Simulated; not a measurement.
Entries from a set of simulations; values are calculated unless marked as measured.

Lattice dynamics of (NaCl)2(CaS)2 [001] superlattice, started as rocksalt type. It takes space group P4/nmm (No. 129, tetragonal). The conventional cell has a = 4.025 Å, b = 4.025 Å, c = 11.457 Å, α = 90.00°, β = 90.00°, γ = 90.00°. Ca has 5 S at 2.83 to 2.85 Å and 1 Cl at 2.92 Å nearest. Nearest to Cl lie 5 Na at 2.85 to 2.88 Å and 1 Ca at 2.92 Å. Nearest to Na lie 1 S at 2.83 Å and 5 Cl at 2.85 to 2.88 Å. Nearest to S lie 1 Na at 2.83 Å and 5 Ca at 2.83 to 2.85 Å. Farther neighbours and most contacts between anions are not listed. The calculation used DFT PBE, scalar-relativistic, plane waves, PAW, with cutoff 420 eV, 8×8×2 k-mesh, fixed occupations in one of its runs. The space group (within 0.01 Å) is P4/nmm, the volume per atom is 23.2 Å³ and the gap on the k-mesh is 2.81 eV. The highest optical mode at the zone centre (no LO-TO term) is 261 cm⁻¹ and the top of the zone-centre spectrum with the field is 319 cm⁻¹. The lowest optical zone-centre mode is 71.8 cm⁻¹, the mean high-frequency dielectric constant is 3.62 and the mean static dielectric constant is 9.19. The largest Born charge (third of the trace) is 2.22 e and the imaginary modes at Γ (the only wavevector solved) are none. It took 1 run, 4 min in all on 8 threads of Arm Neoverse V2, shared host (the runs of this entry). The structure is stable against zone-centre distortions, since no mode there is imaginary; runs at other wavevectors are not part of this account. Without the field, the optical modes at Γ span 72 to 261 cm⁻¹. The structure was built from a prototype and need not be the compound's stable phase. The starting cell was built on a prototype and not taken from a measurement, so the phase need not exist. With the macroscopic field of the longitudinal modes the top of the zone-centre spectrum lies at 319 cm⁻¹, against 261 cm⁻¹ without it. These are harmonic frequencies at zero temperature: anharmonic shifts, linewidths and thermal expansion are left out.

[Hosts, paths, dates, database ids (printed as entryN), source tags and the programs' standing remarks are cut or masked in the printed files.]
